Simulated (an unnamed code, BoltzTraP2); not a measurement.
# LiCuH2 (invented, CuAu-ordered zincblende type): deformation potentials from strained cells

What does a small strain do to the gap and valleys of LiCuH2 (invented, CuAu-ordered zincblende type)? The cell was relaxed beforehand at this level; its volume lies 19.1 % under that of the starting entry.

Calculated with the unnamed code; DFT LDA, scalar-relativistic, plane waves, PAW.

### Step 1. The structure

It takes space group P-4m2 (No. 115, tetragonal). Conventional cell: a = 2.761 Å, b = 2.761 Å, c = 4.107 Å, α = 90.00°, β = 90.00°, γ = 90.00°. Li has 4 H at 1.79 Å nearest. Nearest to Cu lie 4 H at 1.66 Å. Nearest to H lie 2 Cu at 1.66 Å and 2 Li at 1.79 Å. Farther neighbours are not listed.

### Step 2. Tight relaxation

The runs that follow take small differences, which need a base closer to rest than an ordinary relaxation gives.

input.yaml

```yaml
crystal:
  lattice:
    - [2.7610139677, 0.0, 0.0]
    - [0.0, 2.7610139677, 0.0]
    - [0.0, 0.0, 4.1066581218]
  atoms:
    - { symbol: Li, position: [0.0, 0.0, 0.0] }
    - { symbol: Cu, position: [0.5, 0.5, 0.5] }
    - { symbol: H, position: [0.0, 0.5, 0.2757411599] }
    - { symbol: H, position: [0.5, 0.0, 0.7242588401] }
kpoints:
  mp_grid: { grid: [12, 12, 10] }
hamiltonian:
  xc: lda
scf:
  occupations: { method: gaussian, width: 0.01 }
output:
  forces: true
  stress: true
  eigenvalues: true
relax:
  adjacent_minimum: "off"
  f_tol: 0.001
  max_steps: 60
  cell: { stress_tol: 0.01 }
```

Run with:

```
> dft run input.yaml --threads 2 --pin off --max-ram 5120MiB --backend cpu --events-out ev --progress --plain --runs-dir out
```

Numbers of over 12 decimals in the logs are rounded to 6 here.

Output:

```text
Engine: dft, aarch64-unknown-linux-gnu
Pseudopotentials: kind: paw
Pseudopotential: Li, paw, valence charge 3, recommended cutoff 420 eV (normal), Li.paw
Pseudopotential: Cu, paw, valence charge 19, recommended cutoff 420 eV (normal), Cu.paw
Pseudopotential: H, paw, valence charge 1, recommended cutoff 420 eV (normal), H.paw
Functional definition: SPW92
  exchange = slater_x
  correlation = pw_c
[...]
F+E_penalty+E_count = -6789.37651917 eV   max|allowed force component| = 1.514e-5 eV/Å   (the final SCF, on the basis selected at the relaxed cell)
  cell:  # Å, volume = 31.3124 Å³
    - [2.760456, 0.0, 0]
    - [0.0, 2.760456, 0.0]
    - [0, 0.0, 4.109179]
  atoms:
    - { symbol: Li, position: [0, 0.0, 0] }
    - { symbol: Cu, position: [0.5, 0.5, 0.500000] }
    - { symbol: H, position: [0, 0.5, 0.275687] }
    - { symbol: H, position: [0.5, 0.0, 0.724313] }
[key lines of the parts left out:]
SCF converged after 9 iterations
Free energy (F): -6789.376519 eV
Fermi energy:    7.189043 eV
P = ⅓ Tr σ = -0.0006 GPa (-0.006 kbar)
```

It took 16 s on 2 threads of Arm Neoverse V2, shared host; peak memory 0.39 GiB.

Little changed from the start: no atom moved by 0.005 Å and no cell edge by 0.1 %.

Numbers from this step:

```yaml
free_energy: -6789.3765 eV
pressure: -5.95e-4 GPa
energy_per_atom: -1697.3441 eV
volume_per_atom: 7.828 Å³
vbm_k: 0.25, 0.25, 0
cbm_k: 0, -0.5, -0.5
gap_on_the_ground_state_mesh: 0.1690 eV
direct_gap_on_the_ground_state_mesh: 1.757 eV
```

### Step 3. Curvature at the band edges

The curvature is taken from levels at small steps around each extremum, in 13 directions and at two step lengths.

input.yaml

```yaml
crystal:
  lattice:
    - [2.7604557131, 0.0, 0.0]
    - [0.0, 2.7604557131, 0.0]
    - [0.0, 0.0, 4.1091789633]
  atoms:
    - { symbol: Li, position: [0.0, 0.0, 0.0] }
    - { symbol: Cu, position: [0.5, 0.5, 0.5] }
    - { symbol: H, position: [0.0, 0.5, 0.2756865609] }
    - { symbol: H, position: [0.5, 0.0, 0.7243134391] }
kpoints:
  mp_grid: { grid: [12, 12, 10] }
hamiltonian:
  xc: lda
scf:
  occupations: { method: gaussian, width: 0.01 }
  n_extra_bands: 10
output:
  eigenvalues: true
  eigenstates:
    kpoints:
      - [0.0, -0.5, -0.5]
      - [0.003514721, -0.5, -0.5]
      - [0.0, -0.496485279, -0.5]
      - [0.0, -0.5, -0.494768031]
      - [0.002485283, -0.497514717, -0.5]
      - [0.002485283, -0.502485283, -0.5]
      - [0.002485283, -0.5, -0.496300439]
      - [0.002485283, -0.5, -0.503699561]
      [... 151 more points cut here ...]
checkpoint:
  read: start.run
  write: ck
  compress: false
  write_wavefunctions: false
  write_every: 100000
```

Output:

```text
[...]
Crystal: 4 atoms, lattice volume = 31.312 Å³
Basis set: ecut = 420 eV, 633 PW (Γ)
Bands: 22, of which v1, the nominal top of the filled ones, is band 12 counted from 1 (11 counted from 0)
Symmetry: 8 space group operations
[...]
k-points: 168 of 1440 (time reversal used)
[...]
--- Band table (eV; the first three rows and the last of 168) ---
  k-point 0: bands = [... 8 lower, 4.7109, 4.7109, 5.0194, 5.1130, 11.9924, 17.1261, 17.1427, 17.1427, ... 6 higher]
  k-point 1: bands = [... 8 lower, 4.7076, 4.7076, 4.9229, 5.1130, 12.2790, 17.1923, 17.2472, 17.2472, ... 6 higher]
  k-point 2: bands = [... 8 lower, 4.6990, 4.6990, 4.7066, 5.1132, 13.0382, 17.3536, 17.5585, 17.5585, ... 6 higher]
  k-point 167: bands = [... 8 lower, 4.8075, 5.3233, 6.5858, 6.5858, 11.6155, 11.6155, 11.9774, 12.5599, ... 6 higher]
[key lines of the parts left out:]
SCF converged after 6 iterations
Free energy (F): -6789.376519 eV
Fermi energy:    7.189043 eV
```

Run time: 8.1 s. Hardware: 2 threads; peak memory 0.39 GiB.

This step gave:

* gap: 0.1184 eV
* least direct gap at the extrema: 1.986 eV

Principal masses from central differences at 0.008 and 0.03 1/Å; none where several bands meet, where no mass tensor could be fitted or where the gap at the point is too small for a parabola. Band extrema:

```
      band             point      k1      k2    k3  valleys in the zone  degeneracy  E - E_VBM (eV)  direct gap there (eV)  m1 (m_e)  m2 (m_e)  m3 (m_e)  DOS mass of one valley (m_e)  conductivity mass (m_e)  non-parabolicity (1/eV)
conduction                 R       0    -0.5  -0.5                    2           1          0.1184                  1.986     0.171     0.541      1.78                         0.549                    0.364                        -
   valence          Γ-M 0.55  0.2755  0.2755     0                    4           1               0                  4.165     0.502     0.849      1.67                         0.892                    0.796                        -
   valence  (0.39,0.39,-0.5)   0.392   0.392  -0.5                    4           1         -0.2623                  3.072     0.529     0.584      27.9                          2.05                    0.825                        -
```

The refined gap is 0.118 eV, 51 meV under the value on the ground-state mesh, which misses an extremum.

### Step 4. Strained cell: uniform, +0.5 %

Uniform scaling of the cell gives the volume potentials and the stiffness against it.

The cell differs from the one that the last finished run ended in (a 2.760 → 2.774 Å, b 2.760 → 2.774 Å, c 4.109 → 4.130 Å).

input.yaml

```yaml
crystal:
  lattice:
    - [2.7742579917, 0.0, 0.0]
    - [0.0, 2.7742579917, 0.0]
    - [0.0, 0.0, 4.1297248581]
  atoms:
    - { symbol: Li, position: [0.0, 0.0, 0.0] }
    - { symbol: Cu, position: [0.5, 0.5, 0.5] }
    - { symbol: H, position: [0.0, 0.5, 0.2756865609] }
    - { symbol: H, position: [0.5, 0.0, 0.7243134391] }
kpoints:
  mp_grid: { grid: [10, 10, 8] }
hamiltonian:
  xc: lda
scf:
  occupations: { method: gaussian, width: 0.01 }
  n_extra_bands: 7
output:
  forces: true
  stress: true
  eigenvalues: true
  eigenstates:
    kpoints:
      - [0.0, 0.5, 0.5]
      - [0.5, 0.0, 0.5]
      - [-0.275484074, -0.275484074, 0.0]
      - [-0.275484074, 0.275484074, 0.0]
  write_potential: true
  volumetric_format: npy
relax:
  adjacent_minimum: "off"
  f_tol: 0.002
  max_steps: 30
```

Output:

```text
[...]
k-point 104: bands = [... 8 lower, 4.6666, 5.1686, 6.4146, 6.4146, 11.4349, 11.4349, 11.7960, 12.2824, ... 3 higher]
--- Relaxed structure (3 steps of the walk, 3 accepted, 0 SCFs on fresh bases) ---
  F+E_penalty+E_count = -6789.37526489 eV   max|allowed force component| = 4.777e-5 eV/Å
  atoms:
    - { symbol: Li, position: [0, 0.0, 0] }
    - { symbol: Cu, position: [0.5, 0.5, 0.5] }
    - { symbol: H, position: [0, 0.5, 0.277439] }
    - { symbol: H, position: [0.5, 0.0, 0.722561] }
[key lines of the parts left out:]
SCF converged after 6 iterations
Free energy (F): -6789.375265 eV
Fermi energy:    7.021226 eV
P = ⅓ Tr σ = -0.9084 GPa (-9.084 kbar)
```

It took 8.6 s on 2 threads; peak memory 0.36 GiB; 17 s of CPU time.

The steps of the relaxation:

```
step  energy less that of the first step (eV)  largest force component (eV/Å)
   1                                   0.0000                          0.0415
   2                                  -0.0002                          0.0199
   3                                  -0.0003                          0.0000
```

The run keeps the 8 symmetry operations that it works with, so distortions that break them were not tested.

Final coordinates:

```xyz
4
Lattice="2.7743 0.0000 0.0000 0.0000 2.7743 0.0000 0.0000 0.0000 4.1297" Properties=species:S:1:pos:R:3 pbc="T T T"
Li    0.0000    0.0000    0.0000
Cu    1.3871    1.3871    2.0649
H     0.0000    1.3871    1.1457
H     1.3871    0.0000    2.9840
```

From the run's Fermi level; bands 1 to 12 are filled. Levels at the listed points:

```
     k1       k2   k3  band 10 (eV)  band 11 (eV)  band 12 (eV)  band 13 (eV)  band 14 (eV)  band 15 (eV)
      0      0.5  0.5        -2.398        -2.353        -1.863        0.0744          3.32         13.12
    0.5        0  0.5        -2.398        -2.353        -1.863        0.0744          3.32         13.12
-0.2755  -0.2755    0        -2.801        -2.486       -0.0299         4.112         5.277         7.133
-0.2755   0.2755    0        -2.801        -2.486       -0.0299         4.112         5.277         7.133
```

The pressure is -0.91 GPa.

From the first step to the last the energy fell by 0.000 eV, and the largest move was 0.007 Å (H3 and 1 other atom alike).

### Step 5. Strained cell: uniform, -0.5 %

The same strain reversed: the difference of the two runs gives the linear term.

The cell differs from the one that the last finished run ended in (a 2.774 → 2.747 Å, b 2.774 → 2.747 Å, c 4.130 → 4.089 Å).

Edit input.yaml of step 4 so:

```diff
@@ -2,5 +2,5 @@
   lattice:
-    - [2.7742579917, 0.0, 0.0]
-    - [0.0, 2.7742579917, 0.0]
-    - [0.0, 0.0, 4.1297248581]
+    - [2.7466534345, 0.0, 0.0]
+    - [0.0, 2.7466534345, 0.0]
+    - [0.0, 0.0, 4.0886330685]
   atoms:
```

Output:

```text
[...]
Crystal: 4 atoms, lattice volume = 30.845 Å³
Basis set: ecut = 420 eV, 617 PW (Γ)
Bands: 19, of which v1, the nominal top of the filled ones, is band 12 counted from 1 (11 counted from 0)
Symmetry: 8 space group operations
[...]
k-points: 105 of 800 (time reversal used)
[...]
k-point 104: bands = [... 8 lower, 4.9513, 5.4812, 6.7603, 6.7603, 11.7997, 11.7997, 12.1622, 12.8432, ... 3 higher]
--- Relaxed structure (3 steps of the walk, 3 accepted, 0 SCFs on fresh bases) ---
  F+E_penalty+E_count = -6789.37522162 eV   max|allowed force component| = 4.928e-5 eV/Å
  atoms:
    - { symbol: Li, position: [0, 0.0, 0.0] }
    - { symbol: Cu, position: [0.5, 0.5, 0.5] }
    - { symbol: H, position: [0, 0.5, 0.273972] }
    - { symbol: H, position: [0.5, 0.0, 0.726028] }
[key lines of the parts left out:]
SCF converged after 6 iterations
Free energy (F): -6789.375222 eV
Fermi energy:    7.366761 eV
P = ⅓ Tr σ = 0.9695 GPa (9.695 kbar)
```

Wall time 8.3 s (2 threads); peak memory 0.36 GiB; 16 s of CPU time.

Step by step:

```
step  energy less that of the first step (eV)  largest force component (eV/Å)
   1                                   0.0000                          0.0425
   2                                  -0.0002                          0.0209
   3                                  -0.0003                          0.0000
```

The run keeps the 8 symmetry operations that it works with, so distortions that break them were not tested.

The relaxed structure:

```cif
data_structure
_symmetry_space_group_name_H-M 'P 1'
_symmetry_Int_Tables_number 1
_cell_length_a 2.7467
_cell_length_b 2.7467
_cell_length_c 4.0886
_cell_angle_alpha 90.000
_cell_angle_beta 90.000
_cell_angle_gamma 90.000
_cell_volume 30.85
loop_
_atom_site_label
_atom_site_type_symbol
_atom_site_fract_x
_atom_site_fract_y
_atom_site_fract_z
_atom_site_occupancy
Li1 Li 0.00000 0.00000 0.00000 1
Cu2 Cu 0.50000 0.50000 0.50000 1
H3 H 0.00000 0.50000 0.27397 1
H4 H 0.50000 0.00000 0.72603 1
```

From the run's Fermi level; bands 1 to 12 are filled. Levels at the listed points:

```
     k1       k2   k3  band 10 (eV)  band 11 (eV)  band 12 (eV)  band 13 (eV)  band 14 (eV)  band 15 (eV)
      0      0.5  0.5        -2.457         -2.43        -1.948        0.0886         3.351         13.44
    0.5        0  0.5        -2.457         -2.43        -1.948        0.0886         3.351         13.44
-0.2755  -0.2755    0        -2.881        -2.552       -0.0446         4.142          5.34         7.287
-0.2755   0.2755    0        -2.881        -2.552       -0.0446         4.142          5.34         7.287
```

The pressure is 0.97 GPa.

First to last step the energy falls by 0.000 eV; the largest move, 0.007 Å, is that of H4 and 1 other atom alike.

### Step 6. Strained cell: along x, +0.5 %

A stretch along x gives the potentials and stresses for that axis.

The cell differs from the one that the last finished run ended in (a 2.747 → 2.774 Å, b 2.747 → 2.760 Å, c 4.089 → 4.109 Å).

Edit input.yaml of step 5 so:

```diff
@@ -2,5 +2,5 @@
   lattice:
-    - [2.7466534345, 0.0, 0.0]
-    - [0.0, 2.7466534345, 0.0]
-    - [0.0, 0.0, 4.0886330685]
+    - [2.7742579917, 0.0, 0.0]
+    - [0.0, 2.7604557131, 0.0]
+    - [0.0, 0.0, 4.1091789633]
   atoms:
```

Output:

```text
[...]
Crystal: 4 atoms, lattice volume = 31.469 Å³
Basis set: ecut = 420 eV, 649 PW (Γ)
Bands: 19, of which v1, the nominal top of the filled ones, is band 12 counted from 1 (11 counted from 0)
Symmetry: 4 space group operations
[...]
k-points: 180 of 800 (time reversal used)
[...]
k-point 179: bands = [... 8 lower, 4.7602, 5.2667, 6.5180, 6.5274, 11.5478, 11.5556, 11.9059, 12.4515, ... 3 higher]
--- Relaxed structure (3 steps of the walk, 3 accepted, 0 SCFs on fresh bases) ---
  F+E_penalty+E_count = -6789.37632656 eV   max|allowed force component| = 5.579e-4 eV/Å
  atoms:
    - { symbol: Li, position: [0.0, 0.0, -0.000448828] }
    - { symbol: Cu, position: [0.5, 0.5, 0.499585] }
    - { symbol: H, position: [0.0, 0.5, 0.276790] }
    - { symbol: H, position: [0.5, 0.0, 0.724074] }
[key lines of the parts left out:]
SCF converged after 6 iterations
Free energy (F): -6789.376327 eV
Fermi energy:    7.118047 eV
P = ⅓ Tr σ = -0.3062 GPa (-3.062 kbar)
```

Elapsed: 15 s, on 2 threads; peak memory 0.41 GiB; 29 s of CPU time.

Hardly anything moved in the relaxation; the energy changed by under 0.2 meV an atom.

From the run's Fermi level; bands 1 to 12 are filled. Levels at the listed points:

```
     k1       k2   k3  band 10 (eV)  band 11 (eV)  band 12 (eV)  band 13 (eV)  band 14 (eV)  band 15 (eV)
      0      0.5  0.5        -2.406        -2.349        -1.862        0.1151         3.357         13.28
    0.5        0  0.5          -2.4        -2.376        -1.888        0.0656          3.34         13.27
-0.2755  -0.2755    0        -2.811        -2.494        -0.019          4.14          5.32         7.202
-0.2755   0.2755    0        -2.811        -2.494        -0.019          4.14          5.32         7.202
```

### Step 7. Strained cell: along x, -0.5 %

The same strain reversed: the difference of the two runs gives the linear term.

The cell differs from the one that the last finished run ended in (a 2.774 → 2.747 Å).

Edit input.yaml of step 6 so:

```diff
@@ -2,3 +2,3 @@
   lattice:
-    - [2.7742579917, 0.0, 0.0]
+    - [2.7466534345, 0.0, 0.0]
     - [0.0, 2.7604557131, 0.0]
```

Output:

```text
[...]
Crystal: 4 atoms, lattice volume = 31.156 Å³
Basis set: ecut = 420 eV, 625 PW (Γ)
Bands: 19, of which v1, the nominal top of the filled ones, is band 12 counted from 1 (11 counted from 0)
Symmetry: 4 space group operations
[...]
k-points: 180 of 800 (time reversal used)
[...]
k-point 179: bands = [... 8 lower, 4.8553, 5.3804, 6.6447, 6.6540, 11.6763, 11.6841, 12.0499, 12.6700, ... 3 higher]
--- Relaxed structure (3 steps of the walk, 3 accepted, 0 SCFs on fresh bases) ---
  F+E_penalty+E_count = -6789.37630916 eV   max|allowed force component| = 5.085e-4 eV/Å
  atoms:
    - { symbol: Li, position: [0.0, 0.0, 0.00045654] }
    - { symbol: Cu, position: [0.5, 0.5, 0.500416] }
    - { symbol: H, position: [0.0, 0.5, 0.274618] }
    - { symbol: H, position: [0.5, 0.0, 0.724509] }
[key lines of the parts left out:]
SCF converged after 6 iterations
Free energy (F): -6789.376309 eV
Fermi energy:    7.242375 eV
P = ⅓ Tr σ = 0.3156 GPa (3.156 kbar)
```

Wall time 14 s (2 threads); peak memory 0.41 GiB.

Hardly anything moved in the relaxation; the energy changed by under 0.2 meV an atom.

From the run's Fermi level; bands 1 to 12 are filled. Levels at the listed points:

```
     k1       k2   k3  band 10 (eV)  band 11 (eV)  band 12 (eV)  band 13 (eV)  band 14 (eV)  band 15 (eV)
      0      0.5  0.5        -2.423        -2.409        -1.924        0.0715         3.339          13.3
    0.5        0  0.5        -2.429        -2.382        -1.897        0.1218         3.355         13.31
-0.2755  -0.2755    0        -2.845        -2.519       -0.0309         4.139         5.322         7.244
-0.2755   0.2755    0        -2.845        -2.519       -0.0309         4.139         5.322         7.244
```

### Step 8. Strained cell: along z, +0.5 %

A stretch along z gives the potentials and stresses for that axis.

The cell differs from the one that the last finished run ended in (a 2.747 → 2.760 Å, c 4.109 → 4.130 Å).

Edit input.yaml of step 7 so:

```diff
@@ -2,5 +2,5 @@
   lattice:
-    - [2.7466534345, 0.0, 0.0]
+    - [2.7604557131, 0.0, 0.0]
     - [0.0, 2.7604557131, 0.0]
-    - [0.0, 0.0, 4.1091789633]
+    - [0.0, 0.0, 4.1297248581]
   atoms:
```

Output:

```text
[...]
Crystal: 4 atoms, lattice volume = 31.469 Å³
Basis set: ecut = 420 eV, 649 PW (Γ)
Bands: 19, of which v1, the nominal top of the filled ones, is band 12 counted from 1 (11 counted from 0)
Symmetry: 8 space group operations
[...]
k-points: 105 of 800 (time reversal used)
[...]
k-point 104: bands = [... 8 lower, 4.7606, 5.2808, 6.5398, 6.5398, 11.5621, 11.5621, 11.9385, 12.4985, ... 3 higher]
--- Relaxed structure (3 steps of the walk, 3 accepted, 0 SCFs on fresh bases) ---
  F+E_penalty+E_count = -6789.37637007 eV   max|allowed force component| = 8.623e-6 eV/Å
  atoms:
    - { symbol: Li, position: [0, 0.0, 0] }
    - { symbol: Cu, position: [0.5, 0.5, 0.5] }
    - { symbol: H, position: [0, 0.5, 0.276139] }
    - { symbol: H, position: [0.5, 0.0, 0.723861] }
[key lines of the parts left out:]
SCF converged after 6 iterations
Free energy (F): -6789.376370 eV
Fermi energy:    7.144154 eV
P = ⅓ Tr σ = -0.3124 GPa (-3.124 kbar)
```

The job ended after 8.5 s (2 threads; peak memory 0.36 GiB).

From the run's Fermi level; bands 1 to 12 are filled. Levels at the listed points:

```
     k1       k2   k3  band 10 (eV)  band 11 (eV)  band 12 (eV)  band 13 (eV)  band 14 (eV)  band 15 (eV)
      0      0.5  0.5        -2.421        -2.385        -1.898        0.0803         3.318         13.15
    0.5        0  0.5        -2.421        -2.385        -1.898        0.0803         3.318         13.15
-0.2755  -0.2755    0        -2.834        -2.512       -0.0418         4.111         5.279         7.176
-0.2755   0.2755    0        -2.834        -2.512       -0.0418         4.111         5.279         7.176
```

(Part 1 of 2 ends here.)

[Launcher and loader lines and one remark on files are left out of these logs.]

[Logs are printed without paths, hosts, clocks, repeated set-up lines and the standing remarks that a program may print on its own settings, such as how far it seeks lower states.]

[Hosts, paths, dates, database ids (printed as entryN), source tags and the programs' standing remarks are cut or masked in the printed files.]
